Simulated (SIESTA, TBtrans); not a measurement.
# Green-function transport: 2 layers of ZrN(001) between Ta(100) leads (relaxed at zero bias, lead layers held), first of a series, part 3 of 4

Aim: the trend of the conductance over a series that starts from 2 layers of ZrN(001) between Ta(100) leads (relaxed at zero bias, lead layers held). The current runs along the third cell vector; the first and last atoms are layers of the leads.

SIESTA 5.4.2 and TBtrans 5.4.2; PBE, numerical atomic orbitals (DZP), PseudoDojo norm-conserving files converted to PSML; Green functions with half-infinite leads (the session's first sound run).

So far, conductance (G₀): step 5 (T(E) at 0 V, 16 atoms, case layers 2) 0.457. Also open channels of the lead: step 5 2.56.

### Step 6. Self-consistent junction, 0 V, 19 atoms, case layers 3

This step: PBE, numerical atomic orbitals (DZP), PseudoDojo norm-conserving files converted to PSML; periodic run of the junction (SIESTA 5.4.2).

System of this step: 3 layers of ZrN(001) between Ta(100) leads as built, then relaxed. The cell holds 19 atoms: 13 Ta, 3 N and 3 Zr. Its edges and angles: a = 3.320 Å, b = 3.320 Å, c = 28.800 Å, α = 90.0°, β = 90.0°, γ = 90.0°. Regions: left electrode layer, 4 atoms (4 Ta); scattering region, 11 atoms (5 Ta, 3 N and 3 Zr); right electrode layer, 4 atoms (4 Ta). The structure's axis is c.

Changed here: layers 3.

Contents of DEV.fdf:

```
SystemLabel DEV
NumberOfAtoms 19
NumberOfSpecies 3
%block ChemicalSpeciesLabel
  1 73 Ta
  2 7 N
  3 40 Zr
%endblock ChemicalSpeciesLabel
LatticeConstant 1.0 Ang
%block LatticeVectors
  3.320000 0.000000 0.000000
  0.000000 3.320000 0.000000
  0.000000 0.000000 28.800000
%endblock LatticeVectors
AtomicCoordinatesFormat Ang
%block AtomicCoordinatesAndAtomicSpecies
  0.000000 0.000000 0.830000 1
  1.660000 1.660000 2.490000 1
  0.000000 0.000000 4.150000 1
  1.660000 1.660000 5.810000 1
  -0.000000 -0.000000 7.518434 1
  1.660000 1.660000 9.110483 1
  1.660000 1.660000 11.322604 2
  -0.000000 -0.000000 11.175413 3
  0.000000 0.000000 13.569093 2
  1.660000 1.660000 13.568888 3
  1.660000 1.660000 15.815891 2
  -0.000000 -0.000000 15.962938 3
  1.660000 1.660000 18.023532 1
  -0.000000 0.000000 19.603149 1
  1.660000 1.660000 21.282455 1
  0.000000 0.000000 22.990000 1
  1.660000 1.660000 24.650000 1
  0.000000 0.000000 26.310000 1
  1.660000 1.660000 27.970000 1
%endblock AtomicCoordinatesAndAtomicSpecies
XC.Functional GGA
XC.Authors PBE
PAO.BasisSize DZP
PAO.EnergyShift 0.01 Ry
PAO.SplitNorm 0.15
Mesh.Cutoff 300 Ry
ElectronicTemperature 300 K
Spin non-polarized
MaxSCFIterations 200
SCF.MustConverge true
SCF.DM.Tolerance 0.0001
SCF.H.Tolerance 0.001 eV
SCF.Mixer.Method Pulay
SCF.Mixer.Weight 0.05
SCF.Mixer.History 10
WriteMullikenPop 1
%block kgrid.MonkhorstPack
  8 0 0 0.0
  0 8 0 0.0
  0 0 2 0.0
%endblock kgrid.MonkhorstPack
%block TS.Elecs
  Left
  Right
%endblock TS.Elecs
%block TS.Elec.Left
  HS ELEC.TSHS
  DM-init bulk
  chemical-potential Left
  semi-inf-direction -A3
  electrode-position 1
  bulk true
  Eta 0.0001 eV
  Out-of-core true
  tbt.Out-of-core false
%endblock TS.Elec.Left
%block TS.Elec.Right
  HS ELEC.TSHS
  DM-init bulk
  chemical-potential Right
  semi-inf-direction +A3
  electrode-position end -1
  bulk true
  Eta 0.0001 eV
  Out-of-core true
  tbt.Out-of-core false
%endblock TS.Elec.Right
%block TS.ChemPots
  Left
  Right
%endblock TS.ChemPots
%block TS.ChemPot.Left
  mu V/2
  contour.eq
    begin
      C-Left
      T-Left
    end
%endblock TS.ChemPot.Left
%block TS.Contour.C-Left
  part circle
  from -90.0 eV + V/2 to -10 kT + V/2
  points 40
  method g-legendre
%endblock TS.Contour.C-Left
%block TS.Contour.T-Left
  part tail
  from prev to inf
  points 10
  method g-fermi
%endblock TS.Contour.T-Left
%block TS.ChemPot.Right
  mu -V/2
  contour.eq
    begin
      C-Right
      T-Right
    end
%endblock TS.ChemPot.Right
%block TS.Contour.C-Right
  part circle
  from -90.0 eV - V/2 to -10 kT - V/2
  points 40
  method g-legendre
%endblock TS.Contour.C-Right
%block TS.Contour.T-Right
  part tail
  from prev to inf
  points 10
  method g-fermi
%endblock TS.Contour.T-Right
TS.Elecs.Neglect.Principal true
TS.Contours.Eq.Pole 2.5 eV
%block TS.Contours.nEq
  neq
%endblock TS.Contours.nEq
%block TS.Contour.nEq.neq
  part line
  from -|V|/2 - 5 kT to |V|/2 + 5 kT
  delta 0.02 eV
  method mid-rule
%endblock TS.Contour.nEq.neq
Diag.ParallelOverK true
SaveElectrostaticPotential true
DM.UseSaveDM true
SolutionMethod diagon
TS.HS.Save true
```

The run is started by

```sh
$ OMP_NUM_THREADS=1 mpirun -n 8 siesta DEV.fdf > s1.scf0.out
```

The log of the run:

```text
[...]
initatomlists: Number of atoms, orbitals, and projectors:     19   343   494
siesta: k-grid: Number of k-points = 77
Attempting to read DM from file... Failed...
InitMesh: MESH = 36 x 36 x 320 = 414720
[...]
iscf     Eharris(eV)        E_KS(eV)     FreeEng(eV)     dDmax    Ef(eV) dHmax(eV)
[...]
scf:   30   -28007.104731   -28007.104733   -28007.155257  0.000074 -3.824916  0.001443
   scf:   31   -28007.104732   -28007.104733   -28007.155257  0.000028 -3.824954  0.001480
   scf:   32   -28007.104732   -28007.104732   -28007.155257  0.000029 -3.824988  0.001054
   scf:   33   -28007.104733   -28007.104732   -28007.155257  0.000055 -3.825086  0.000305
[...]
SCF Convergence by DM+H criterion
max |DM_out - DM_in|         :     0.0000549916
max |H_out - H_in|      (eV) :     0.0003052774
SCF cycle converged after 33 iterations
siesta:         Total =  -28007.104732
siesta:         Fermi =      -3.825086
Job completed
```

It took 2.3 min on 8 MPI ranks of Arm Neoverse N1, shared host; peak memory 2.1 GiB.

This step gave:

* free energy: -28007.1553 eV
* Fermi energy: -3.825 eV
* orbitals: 343
* lead step: 0.001851 eV

Counted from each run's Fermi level, the end layer's on-site energies lie 0.0019 eV from those of the bulk electrode, a small step on average.

### Step 7. T(E) at 0 V, 19 atoms, case layers 3

This step: PBE, numerical atomic orbitals (DZP), PseudoDojo norm-conserving files converted to PSML; Hamiltonian of the periodic cell between leads' self-energies (TBtrans 5.4.2).

Contents of TBT.fdf:

```
TS.Voltage 0 eV
TBT.HS DEV.TSHS
%block TBT.k
  16 0 0 0.0
  0 16 0 0.0
  0 0 1 0.0
%endblock TBT.k
%block TBT.Contour.line
  from -1.02 eV to 1.02 eV
  delta 0.04 eV
  method mid-rule
%endblock TBT.Contour.line
TBT.T.Bulk true
TBT.DOS.Gf true
TBT.T.Eig 0
TBT.Elecs.Eta 0.0001 eV
%include DEV.fdf
```

The run is started by

```sh
$ OMP_NUM_THREADS=1 mpirun -n 8 tbtrans TBT.fdf > s1.tbt0.out
```

The log of the run:

```text
[set-up: chosen lines alone; mixer, timer, moment and ruler lines and repeats of a warning are left out throughout]
                           *  WELCOME TO TBtrans  *
reinit: Reading from file TBT.fdf
reinit: System Label: DEV
tbt: Number of transport k-points = 130
tbt: Electronic temperature (reference)             =  300.0000 K
tbt: No applied bias
tbt:           >> Electrodes <<
tbt: >> Left
tbt:   Chemical shift                               =    0.000000 eV
tbt:   Electronic temperature                       =  300.000000 K
[...]
tbt:   Chemical shift                               =    0.000000 eV
tbt:   Electronic temperature                       =  300.000000 K
tbt:   Electrode self-energy imaginary Eta          =  0.1000E-03 eV
ts:              >> TBtrans contour <<
 Left principal cell is perfect!
 Right principal cell is perfect!
Region (11): [A]-device
  [ 5 -- 15 ]
  [ 1 -- 4 ]
  [ 16 -- 19 ]
  [ 12 -- 15 ]
Region (3): [TRI] device region
tbt: [memory] sum of electrode and sparse: 11.898 MB
tbt: Estimated file size of DEV.TBT.nc: 8.760 MB
[...]
Currents (ensure entire Fermi function window):
Left -> Right, V [V] / I [A]:  0.00000     V /  0.00000     A
Left -> Right, V [V] / P [W]:  0.00000     V /  0.00000     W
```

It took 84 s on 8 MPI ranks; peak memory 0.44 GiB.

One spin. Transmission against energy, zero at the Fermi level:

energy (eV), transmission and a bar:
```
   -1.000      0.397 #################
   -0.920      0.460 ####################
   -0.880      0.484 #####################
   -0.800      0.497 ######################
   -0.720      0.571 #########################
   -0.640      0.564 #########################
   -0.600      0.566 #########################
   -0.520      0.587 ##########################
   -0.440      0.635 ############################
   -0.360      0.667 ##############################
   -0.320      0.648 #############################
   -0.240      0.593 ##########################
   -0.160      0.533 #######################
   -0.120      0.519 #######################
   -0.040      0.461 ####################
    0.000      0.410 #################
    0.040      0.415 ##################
    0.120      0.342 ##############
    0.160      0.325 #############
    0.240      0.353 ###############
    0.320      0.299 ############
    0.360      0.284 ###########
    0.440      0.196 #######
    0.520      0.184 ######
    0.600      0.116 ###
    0.640      0.103 ##
    0.720      0.053 
    0.800      0.066 #
    0.880      0.093 ##
    0.920      0.074 #
    1.000      0.089 ##
```

The conductance is 0.425 G0, 6.9 % under that of the case layers 2. The layers next to the electrodes carry up to 6.7 times the density of states of their neighbours, as a mean over the energy window, which a clean join to the bulk electrodes would not give, so these densities of states aren't the junction's own. In two junctions of this kind that were run again with their own Hamiltonian in the electrode layers, the excess vanished and the conductance moved by 4 and 5 % (one of them with a smaller broadening too); single k-points can move more. Per area that is a resistance of 0.00334 Ω µm², or 2.79 fΩ m² once the contact resistance of the lead's 2.557 channels (thermal mean) is taken off.

### Step 8. Transmission at zero bias, 20 atoms, case layers 4

System of this step: 4 layers of ZrN(001) between Ta(100) leads as built, then relaxed. The cell holds 20 atoms: 12 Ta, 4 N and 4 Zr. Its edges and angles: a = 3.320 Å, b = 3.320 Å, c = 29.380 Å, α = 90.0°, β = 90.0°, γ = 90.0°. Regions: left electrode layer, 4 atoms (4 Ta); scattering region, 12 atoms (4 Ta, 4 N and 4 Zr); right electrode layer, 4 atoms (4 Ta). The structure's axis is c.

Changed here: layers 4. The self-consistent run for this step, of the same form as before, is left out; it ended after 29 cycles.

TBT.fdf is that of step 7.

The run is started by

```sh
$ OMP_NUM_THREADS=1 mpirun -n 8 tbtrans TBT.fdf > s2.tbt0.out
```

The log of the run:

```text
[set-up: chosen lines alone; mixer, timer, moment and ruler lines and repeats of a warning are left out throughout]
                           *  WELCOME TO TBtrans  *
reinit: Reading from file TBT.fdf
reinit: System Label: DEV
tbt: Number of transport k-points = 130
tbt: Electronic temperature (reference)             =  300.0000 K
tbt: No applied bias
tbt:           >> Electrodes <<
tbt: >> Left
tbt:   Chemical shift                               =    0.000000 eV
tbt:   Electronic temperature                       =  300.000000 K
[...]
tbt:   Chemical shift                               =    0.000000 eV
tbt:   Electronic temperature                       =  300.000000 K
tbt:   Electrode self-energy imaginary Eta          =  0.1000E-03 eV
ts:              >> TBtrans contour <<
 Left principal cell is perfect!
 Right principal cell is perfect!
Region (12): [A]-device
  [ 5 -- 16 ]
  [ 1 -- 4 ]
  [ 17 -- 20 ]
  [ 12 -- 16 ]
Region (3): [TRI] device region
tbt: [memory] sum of electrode and sparse: 11.852 MB
tbt: Estimated file size of DEV.TBT.nc: 9.089 MB
[...]
Currents (ensure entire Fermi function window):
Left -> Right, V [V] / I [A]:  0.00000     V /  0.00000     A
Left -> Right, V [V] / P [W]:  0.00000     V /  0.00000     W
```

Run time: 86 s. Hardware: 8 MPI ranks; peak memory 0.39 GiB.

One spin. The transmission by energy, zero at the Fermi level:

```
energy (eV)  transmission
     -1.000         0.363
     -0.920         0.410
     -0.880         0.446
     -0.800         0.409
     -0.720         0.429
     -0.600         0.422
     -0.520         0.480
     -0.440         0.470
     -0.320         0.424
     -0.240         0.403
     -0.160         0.381
     -0.040         0.292
      0.000         0.284
      0.040         0.291
      0.160         0.248
      0.240         0.226
      0.320         0.190
      0.440         0.178
      0.520         0.154
      0.600         0.103
      0.720        0.0576
      0.800        0.0539
      0.920        0.0591
      1.000         0.122
```

The conductance is 0.292 G0, 0.64 times that of the case layers 2. Per area that is a resistance of 0.00487 Ω µm², or 4.32 fΩ m² once the contact resistance of the lead's 2.557 channels (thermal mean) is taken off.

### Step 9. Transmission at zero bias, 23 atoms, case layers 5

System of this step: 5 layers of ZrN(001) between Ta(100) leads as built, then relaxed. The cell holds 23 atoms: 13 Ta, 5 N and 5 Zr. Cell: a = 3.320 Å, b = 3.320 Å, c = 33.280 Å, α = 90.0°, β = 90.0°, γ = 90.0°. Regions: left electrode layer, 4 atoms (4 Ta); scattering region, 15 atoms (5 Ta, 5 N and 5 Zr); right electrode layer, 4 atoms (4 Ta). The structure's axis is c.

Changed here: layers 5. The self-consistent run for this step, of the same form as before, is left out; it ended after 32 cycles.

TBT.fdf is that of step 8.

The run is started by

```sh
$ OMP_NUM_THREADS=1 mpirun -n 8 tbtrans TBT.fdf > s3.tbt0.out
```

The log of the run:

```text
[set-up: chosen lines alone; mixer, timer, moment and ruler lines and repeats of a warning are left out throughout]
                           *  WELCOME TO TBtrans  *
reinit: Reading from file TBT.fdf
reinit: System Label: DEV
tbt: Number of transport k-points = 130
tbt: Electronic temperature (reference)             =  300.0000 K
tbt: No applied bias
tbt:           >> Electrodes <<
tbt: >> Left
tbt:   Chemical shift                               =    0.000000 eV
tbt:   Electronic temperature                       =  300.000000 K
[...]
tbt:   Chemical shift                               =    0.000000 eV
tbt:   Electronic temperature                       =  300.000000 K
tbt:   Electrode self-energy imaginary Eta          =  0.1000E-03 eV
ts:              >> TBtrans contour <<
 Left principal cell is perfect!
 Right principal cell is perfect!
Region (15): [A]-device
  [ 5 -- 19 ]
  [ 1 -- 4 ]
  [ 20 -- 23 ]
  [ 16 -- 19 ]
Region (3): [TRI] device region
tbt: [memory] sum of electrode and sparse: 13.233 MB
tbt: Estimated file size of DEV.TBT.nc: 10.379 MB
[...]
Currents (ensure entire Fermi function window):
Left -> Right, V [V] / I [A]:  0.00000     V /  0.00000     A
Left -> Right, V [V] / P [W]:  0.00000     V /  0.00000     W
```

Elapsed: 91 s, on 8 MPI ranks; peak memory 0.41 GiB.

One spin. The transmission by energy, zero at the Fermi level:

energy (eV), transmission and a bar from the least value:
```
   -1.000      0.349 ###########################
   -0.960      0.374 #############################
   -0.920      0.357 ###########################
   -0.880      0.335 ##########################
   -0.800      0.331 #########################
   -0.720      0.325 #########################
   -0.640      0.332 #########################
   -0.600      0.381 ##############################
   -0.560      0.386 ##############################
   -0.520      0.331 #########################
   -0.440      0.313 ########################
   -0.360      0.310 #######################
   -0.320      0.295 ######################
   -0.240      0.285 #####################
   -0.160      0.278 ####################
   -0.120      0.289 #####################
   -0.040      0.279 ####################
    0.000      0.262 ###################
    0.040      0.270 ####################
    0.120      0.247 ##################
    0.160      0.250 ##################
    0.240      0.254 ##################
    0.320      0.307 #######################
    0.360      0.313 ########################
    0.440      0.261 ###################
    0.520      0.203 ##############
    0.600      0.137 ########
    0.640      0.114 ######
    0.720      0.061 #
    0.800      0.049 
    0.880      0.068 ##
    0.920      0.057 #
    0.960      0.084 ###
    1.000      0.072 ##
```

The conductance is 0.269 G0, 0.59 times that of the case layers 2. The layers next to the electrodes carry up to 3.7 times the density of states of their neighbours, as a mean over the energy window, which a clean join to the bulk electrodes would not give, so these densities of states aren't the junction's own. In two junctions of this kind that were run again with their own Hamiltonian in the electrode layers, the excess vanished and the conductance moved by 4 and 5 % (one of them with a smaller broadening too); single k-points can move more. Per area that is a resistance of 0.00529 Ω µm², or 4.73 fΩ m² once the contact resistance of the lead's 2.557 channels (thermal mean) is taken off.

### Step 10. T(E) at 0 V, 24 atoms, case layers 6

System of this step: 6 layers of ZrN(001) between Ta(100) leads as built, then relaxed. The cell holds 24 atoms: 12 Ta, 6 N and 6 Zr. Its edges and angles: a = 3.320 Å, b = 3.320 Å, c = 33.860 Å, α = 90.0°, β = 90.0°, γ = 90.0°. Regions: left electrode layer, 4 atoms (4 Ta); scattering region, 16 atoms (4 Ta, 6 N and 6 Zr); right electrode layer, 4 atoms (4 Ta). The structure's axis is c.

Changed here: layers 6. The self-consistent run for this step, of the same form as before, is left out; it ended after 28 cycles.

TBT.fdf is that of step 9.

The run is started by

```sh
$ OMP_NUM_THREADS=1 mpirun -n 8 tbtrans TBT.fdf > s4.tbt0.out
```

The log of the run:

```text
[set-up: chosen lines alone; mixer, timer, moment and ruler lines and repeats of a warning are left out throughout]
                           *  WELCOME TO TBtrans  *
reinit: Reading from file TBT.fdf
reinit: System Label: DEV
tbt: Number of transport k-points = 130
tbt: Electronic temperature (reference)             =  300.0000 K
tbt: No applied bias
tbt:           >> Electrodes <<
tbt: >> Left
tbt:   Chemical shift                               =    0.000000 eV
tbt:   Electronic temperature                       =  300.000000 K
[...]
tbt:   Chemical shift                               =    0.000000 eV
tbt:   Electronic temperature                       =  300.000000 K
tbt:   Electrode self-energy imaginary Eta          =  0.1000E-03 eV
ts:              >> TBtrans contour <<
 Left principal cell is perfect!
 Right principal cell is perfect!
Region (16): [A]-device
  [ 5 -- 20 ]
  [ 1 -- 4 ]
  [ 21 -- 24 ]
  [ 16 -- 20 ]
Region (3): [TRI] device region
tbt: [memory] sum of electrode and sparse: 13.322 MB
tbt: Estimated file size of DEV.TBT.nc: 10.708 MB
[...]
Currents (ensure entire Fermi function window):
Left -> Right, V [V] / I [A]:  0.00000     V /  0.00000     A
Left -> Right, V [V] / P [W]:  0.00000     V /  0.00000     W
```

It took 94 s on 8 MPI ranks; peak memory 0.41 GiB.

One spin. Table of transmission by energy, zero at the Fermi level:

```
energy (eV)  transmission
     -1.000         0.340
     -0.920         0.414
     -0.880         0.432
     -0.800         0.432
     -0.720         0.458
     -0.640         0.488
     -0.600         0.465
     -0.560         0.501
     -0.520         0.475
     -0.440         0.432
     -0.360         0.381
     -0.320         0.418
     -0.240         0.383
     -0.160         0.316
     -0.120         0.344
     -0.040         0.312
      0.000         0.250
      0.040         0.202
      0.120         0.221
      0.160         0.203
      0.240         0.192
      0.320         0.183
      0.360         0.190
      0.440         0.175
      0.520         0.176
      0.600         0.176
      0.640        0.0884
      0.720        0.0571
      0.800        0.0518
      0.880        0.0426
      0.920        0.0653
      0.960        0.0996
      1.000        0.0832
```

The conductance is 0.255 G0, 0.56 times that of the case layers 2. Per area that is a resistance of 0.00558 Ω µm², or 5.03 fΩ m² once the contact resistance of the lead's 2.557 channels (thermal mean) is taken off.

[end of part 3 of 4]

[Logs are printed without paths, hosts, clocks, repeated set-up lines and the standing remarks that a program may print on its own settings, such as how far it seeks lower states.]

[Hosts, paths, dates, database ids (printed as entryN), source tags and the programs' standing remarks are cut or masked in the printed files.]

[The hand estimate by Mott's formula is printed only where it lies within 25 % of the full integral.]
